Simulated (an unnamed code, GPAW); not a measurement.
## STM contrast on In2SSe monolayer

What would a tunnelling microscope show on In2SSe monolayer?

Program: GPAW 26.7.0 and the unnamed code. Level of theory: unnamed-code plane waves; layer without images along its normal, relaxation of atoms and in-plane cell, in the first sound run; inputs show where later runs differ. Results are calculated unless marked as measured.

This is a report of a sequence of runs, with most program output left out.

## Step 1: Set-up

The cell holds 4 atoms: 1 Se, 2 In and 1 S. Its edges and angles: a = 4.017 Å, b = 4.017 Å, c = 19.055 Å, α = 90.0°, β = 90.0°, γ = 120.0°. Vacuum lies along c.

## Step 2: Relaxation

Forces are removed first; all later runs use this geometry.

input.yaml

```yaml
crystal:
  lattice:
    - [4.017, 0.0, 0.0]
    - [-2.0085, 3.478824047, 0.0]
    - [0.0, 0.0, 19.0554838417]
  atoms:
    - { symbol: Se, position: [0.3333333333, 0.6666666667, 0.3673483213] }
    - { symbol: In, position: [0.0, 0.0, 0.4346299018] }
    - { symbol: In, position: [0.0, 0.0, 0.5836683635] }
    - { symbol: S, position: [0.3333333333, 0.6666666667, 0.6326516787] }
  periodic: [true, true, false]
kpoints:
  mp_grid: { grid: [9, 9, 1] }
hamiltonian:
  xc: pbe
scf:
  occupations: { method: fermi_dirac, width: 0.05 }
relax:
  f_tol: 0.01
  max_steps: 90
  cell: {}
```

On the command line:

```
$ dft run input.yaml --threads 4 --pin off --max-ram 8192MiB --backend cpu --events-out ev --progress --plain --runs-dir out
```

Wall time 15 s (4 threads of Intel Xeon Platinum 8488C (Sapphire Rapids), shared host); peak memory 0.87 GiB; 55 s of CPU time.

The steps of the relaxation:

```csv
step,energy less that of the first step (eV),largest force component (eV/Å),volume (Å³)
1,0.0000,1.0504,473.89
2,-0.0828,0.5377,470.82
3,-0.1011,0.1589,472.58
4,-0.1030,0.0164,471.00
5,-0.1030,0.0018,470.78
6*,-0.1029,0.0019,470.78
```

Relaxation steps marked * repeat the geometry before them on a plane-wave basis chosen anew for their cell, so energy and pressure can jump there.

Forces are held to the 6 operations that the run works with; a distortion that breaks them can't arise in this run.

```csv
cell as run,before,after,change
a (Å),4.017,4.004,-0.3 %
b (Å),4.017,4.004,-0.3 %
```

The atoms that moved most (Å, along periodic axes as changes of fractional coordinates times the final cell, across vacuum about the mean position):

```csv
atom,dx,dy,dz,length
S4,0.000,0.000,0.149,0.149
Se1,0.000,0.000,-0.069,0.069
In3,0.000,0.000,-0.047,0.047
In2,0.000,0.000,-0.033,0.033
```

Final coordinates:

```xyz
4
Lattice="4.0038 0.0000 0.0000 -2.0019 3.4674 0.0000 0.0000 0.0000 33.9110" Properties=species:S:1:pos:R:3
Se    0.0000    2.3116    6.9311
In    0.0000    0.0000    8.2492
In    0.0000    0.0000   11.0752
S     0.0000    2.3116   12.2041
```

This step gave:

- free energy: -17568.9184 eV
- gap by band count: 1.503 eV
- symmetry operations: 6

The relaxation lowered the energy of the cell by 0.103 eV.

## Step 3: The slab's potential

With the geometry fixed, the planar mean of the potential gives the vacuum level on each side.

This step: GPAW, PAW setups; slab in vacuum (GPAW 26.7.0).

The cell differs from the one that the last finished run ended in (c 33.911 → 19.273 Å).

run.py

```python
import json
import numpy as np
from ase import Atoms
from ase.dft.stm import STM
from gpaw import GPAW, PW

slab = Atoms(
    ['Se', 'In', 'In', 'S'],
    positions=[
        [-0.00000, 2.31159, 7.00000],
        [-0.00000, 0.00000, 8.31813],
        [-0.00000, 0.00000, 11.14416],
        [-0.00000, 2.31159, 12.27307]],
    cell=[[4.00379, 0.0, -0.0], [-2.0019, 3.46739, 0.0], [-0.0, 0.0, 19.2731]],
    pbc=[True, True, False])

slab.calc = GPAW(mode=PW(400), xc='PBE', kpts={'size': (9, 9, 1), 'gamma': True},
                 occupations={'name': 'fermi-dirac', 'width': 0.05}, nbands='140%',
                 convergence={'density': 1e-05}, maxiter=200,
                 poissonsolver={'dipolelayer': 'xy'},
                 symmetry={'tolerance': 1e-3}, txt='slab.txt')
result = {}
energy = slab.get_potential_energy()
fermi = slab.calc.get_fermi_level()
v = slab.calc.get_electrostatic_potential().mean((0, 1)) - fermi
n = slab.calc.get_pseudo_density().mean((0, 1))
L = slab.cell[2, 2]
z = np.arange(len(v)) * L / len(v)
low, high = slab.positions[:, 2].min(), slab.positions[:, 2].max()
below, above = np.interp([low - 4.8, high + 4.8], z, v)
slopes = [np.interp(x, z, np.gradient(v, z)) for x in (low - 4.8, high + 4.8)]
eps = np.array([[slab.calc.get_eigenvalues(k, s) for k in range(len(slab.calc.get_ibz_k_points()))]
                for s in range(slab.calc.get_number_of_spins())]) - fermi
top, bottom = eps[eps < 0].max(), eps[eps > 0].min()
dipole = slab.get_dipole_moment()[2]
print(f'energy {energy:.4f} eV, Fermi level {fermi:.4f} eV, dipole {dipole:.5f} e A')
print(f'potential 4.8 A off the faces, from the Fermi level: lower {below:.4f} eV, upper {above:.4f} eV')
print(f'slope of the potential there: lower {slopes[0]:.5f}, upper {slopes[1]:.5f} eV/A')
print(f'nearest levels on the mesh: {top:.4f} and {bottom:.4f} eV')
print('magnetic moment', round(slab.get_magnetic_moment(), 3))
result.update(energy=energy, fermi=fermi, dipole=dipole, below=below, above=above, slopes=slopes, edges=[top, bottom],
              z=z.tolist(), v=v.tolist(), n=n.tolist(), positions=slab.positions.tolist(),
              forces=slab.get_forces(apply_constraint=False).tolist(), moments=slab.get_magnetic_moments().tolist())

# Images need the states of the whole zone, up to time reversal
slab.calc = slab.calc.fixed_density(symmetry={'point_group': False}, txt='states.txt',
                                    convergence={'bands': 'CBM+1.3'})
stm = STM(slab)
result['stm'] = []
for bias in [-1.0, 1.0]:
    height = high + 4.0
    current = stm.get_averaged_current(bias, height)
    x, y, h = stm.scan(bias, current)
    i, f = divmod(height / L * stm.ldos.shape[2], 1)
    I = abs((1 - f) * stm.ldos[:, :, int(i)] + f * stm.ldos[:, :, int(i) + 1])
    print(f'bias {bias} V: mean current at 4.0 A {current:.4e}, corrugation {np.ptp(h):.4f} A')
    result['stm'].append(dict(bias=bias, current=current, h=(h - high).tolist(), I=I.tolist()))
json.dump(result, open('result.json', 'w'))
```

On the command line:

```
$ OMP_NUM_THREADS=1 OPENBLAS_NUM_THREADS=1 python run.py
```

Numbers from this step:

| Property | Result |
| --- | --- |
| dipole along the normal | -0.01653 e·Å |
| levels nearest the Fermi level on the mesh | -0.8149, 0.6794 eV from the Fermi level |
| upper work function | 5.427 eV |
| lower work function | 5.212 eV |
| corrugation -1 | 0.2485 Å |
| corrugation 1 | 0.04402 Å |
| upper ionisation energy | 6.242 eV |

The electrostatic potential energy of an electron (without an applied field's), less the Fermi level, planar mean oscillates, so the rows of the table below give means over windows of 1 Å about each position, cut where the curve ends. Its maxima inside the range that stand out by 2 % of the span (Å: eV): 7.6: -6.44, 9.7: 2.36, 11.8: -8.09. Its minima: 7.1: -13.3, 8.4: -12.7, 11.1: -13.0, 12.2: -12.1.

Electrostatic potential energy of an electron (without an applied field's), less the Fermi level, planar mean against z; means over each step:

z (Å), electrostatic potential energy of an electron (without an applied field's), less the Fermi level, planar mean (eV) and a bar from the least value:
```
        0        5.3 ##############################
        1        5.2 ##############################
        2        5.2 ##############################
        3        5.2 ##############################
        4        5.2 ##############################
        5        5.1 #############################
        6        2.5 ########################
        7       -9.7 
        8       -9.6 
        9       -3.1 #############
       10        1.1 ######################
       11       -9.7 
       12       -9.8 
       13        0.5 ####################
       14        5.2 ##############################
       15        5.4 ##############################
       16        5.4 ##############################
       17        5.4 ##############################
       18        5.4 ##############################
       19        5.4 ##############################
```

The pseudo valence density, planar mean by z:

```csv
z (Å),"pseudo valence density, planar mean (e/Å³)"
0.00,0
0.43,0
1.07,1.3e-6
1.50,1.6e-6
2.14,0
2.57,3.0e-6
3.00,1.3e-5
3.64,9.4e-5
4.07,3.2e-4
4.71,0.00209
5.14,0.00748
5.57,0.0269
6.21,0.154
6.64,0.275
7.28,0.324
7.71,0.423
8.14,0.869
8.78,0.371
9.21,0.130
9.85,0.0790
10.28,0.136
10.92,0.756
11.35,0.861
11.78,0.454
12.42,0.282
12.85,0.218
13.49,0.0428
13.92,0.0114
14.35,0.00305
14.99,4.3e-4
15.42,1.2e-4
16.06,1.9e-5
16.49,6.0e-6
16.92,2.3e-6
17.56,0
17.99,0
18.63,1.0e-6
19.06,1.1e-6
```

Tip height over the top atom over a1 and a2. Sample bias -1 V, constant current at the mean current 4.0 Å over the top atom.

Values in Å, 12 rows by 16 columns, each cell a mean:
```
3.92 3.93 3.96 3.98 4.01 4.04 4.07 4.08 4.08 4.06 4.03 4.00 3.97 3.95 3.93 3.91
3.94 3.96 3.99 4.03 4.07 4.10 4.11 4.12 4.10 4.08 4.05 4.01 3.97 3.95 3.93 3.93
3.97 4.00 4.04 4.08 4.12 4.14 4.14 4.14 4.12 4.09 4.05 4.00 3.97 3.95 3.94 3.95
3.99 4.04 4.09 4.12 4.15 4.15 4.15 4.14 4.11 4.07 4.02 3.98 3.96 3.95 3.95 3.96
4.02 4.07 4.11 4.13 4.15 4.15 4.14 4.12 4.09 4.04 4.00 3.97 3.95 3.95 3.96 3.98
4.05 4.08 4.11 4.12 4.13 4.12 4.11 4.09 4.05 4.00 3.97 3.95 3.94 3.95 3.96 3.99
4.03 4.06 4.08 4.09 4.09 4.07 4.05 4.02 3.98 3.95 3.94 3.93 3.93 3.94 3.96 3.99
4.00 4.02 4.03 4.04 4.03 4.01 3.99 3.97 3.95 3.93 3.93 3.92 3.93 3.94 3.96 3.98
3.98 3.98 3.99 3.99 3.98 3.97 3.96 3.95 3.94 3.93 3.93 3.93 3.93 3.95 3.96 3.97
3.95 3.95 3.95 3.95 3.95 3.95 3.95 3.95 3.94 3.94 3.94 3.94 3.95 3.94 3.95 3.95
3.92 3.92 3.93 3.94 3.95 3.95 3.96 3.97 3.97 3.97 3.97 3.96 3.95 3.95 3.94 3.93
3.91 3.91 3.93 3.95 3.97 3.98 4.00 4.01 4.02 4.01 4.00 3.98 3.97 3.95 3.93 3.91
```
Columns: a1 from 0 to 0.95; rows upwards: a2 from 0 to 0.95.

Local density of states summed over the bias window over a1 and a2. Sample bias -1 V, constant height 4.0 Å over the top atom.

Ten even steps from '_' (1.51 × 1e-6 arbitrary) to '@' (3.12 × 1e-6 arbitrary):
```
____....::::--====++++====--::::....____
__....::----==++******++==----::....____
....::--==++****####****++==--::....____
..::--==++**####%%####**++==--::........
::::--++**##%%@@@@%%##**++--::::........
::--==**##%%@@@@@@%%##**==--::..........
::==++**##@@@@@@@@##**++==::............
--==**##%%@@@@@@%%##**==--::..........::
==++**####%%%%####**++==::............::
==++****######****++==--::..........::--
====++********++====--::..________..::--
--====++++++====--::::..__________..::::
::----====----::::....____________....::
::::------::::........__________........
::::::::::::..........________..........
......................______............
........................................
________............::::::............__
________........::::----::::........____
______....::::::--======--::::::....____
```
Columns: a1 from 0 to 0.95; rows upwards: a2 from 0 to 0.95.

Tip height over the top atom over a1 and a2. Sample bias 1 V, constant current at the mean current 4.0 Å over the top atom.

Ten even steps from '0' (3.982 Å) to '9' (4.026 Å):
```
42354233333333245324
23796455444554697323
35995456666545995344
34654479997445643454
22444799997444224554
23557974797553234443
23569944996532233332
23469979964321332331
33469999643322333322
43467776434443222344
33554455334631001364
23544453224300000342
23455432123100001321
22696222332000002332
24994233332000023333
35753443232101232344
33334543333333333454
22245543324642334554
44344432124421234443
74233222234322223324
```
Columns: a1 from 0 to 0.95; rows upwards: a2 from 0 to 0.95.

Local density of states summed over the bias window over a1 and a2. Sample bias 1 V, constant height 4.0 Å over the top atom.

Values in units of 1e-7 arbitrary, 12 rows by 16 columns, each cell a mean:
```
2.5 2.5 2.6 2.6 2.5 2.5 2.5 2.5 2.5 2.5 2.5 2.5 2.6 2.5 2.5 2.5
2.5 2.6 2.6 2.6 2.5 2.6 2.6 2.6 2.6 2.5 2.5 2.6 2.6 2.5 2.5 2.5
2.5 2.5 2.5 2.5 2.6 2.6 2.6 2.6 2.6 2.5 2.5 2.5 2.5 2.5 2.6 2.5
2.5 2.5 2.6 2.6 2.6 2.6 2.6 2.6 2.6 2.5 2.5 2.5 2.5 2.5 2.5 2.5
2.5 2.5 2.6 2.6 2.6 2.6 2.6 2.6 2.5 2.5 2.5 2.5 2.5 2.5 2.5 2.5
2.5 2.5 2.6 2.6 2.6 2.6 2.6 2.5 2.5 2.5 2.5 2.5 2.5 2.5 2.5 2.5
2.5 2.5 2.5 2.5 2.5 2.5 2.5 2.5 2.5 2.5 2.4 2.4 2.4 2.5 2.5 2.5
2.5 2.5 2.6 2.6 2.5 2.5 2.5 2.5 2.5 2.4 2.4 2.4 2.4 2.5 2.5 2.5
2.5 2.5 2.6 2.6 2.5 2.5 2.5 2.5 2.5 2.4 2.4 2.4 2.5 2.5 2.5 2.5
2.5 2.5 2.5 2.5 2.5 2.5 2.5 2.5 2.5 2.5 2.5 2.5 2.5 2.5 2.5 2.5
2.5 2.5 2.5 2.5 2.5 2.5 2.5 2.5 2.5 2.5 2.5 2.5 2.5 2.5 2.6 2.5
2.6 2.5 2.5 2.5 2.5 2.5 2.5 2.5 2.5 2.5 2.5 2.5 2.5 2.5 2.5 2.5
```
Columns: a1 from 0 to 0.95; rows upwards: a2 from 0 to 0.95.

The layer is gapped, so the Fermi level lies somewhere inside the gap, set by smearing and numerics, and these work functions are no property of the material; the band edges below the vacuum level are. The potential is flat to 1.3e-4 eV/Å where it is read, so the vacuum is wide enough. The geometry is the other program's minimum; here the largest force on a free atom is 0.027 eV/Å.

(Continued in part 2 of 2.)

[Logs are printed without paths, hosts, clocks, repeated set-up lines and the standing remarks that a program may print on its own settings, such as how far it seeks lower states.]

[Hosts, paths, dates, database ids (printed as entryN), source tags and the programs' standing remarks are cut or masked in the printed files.]
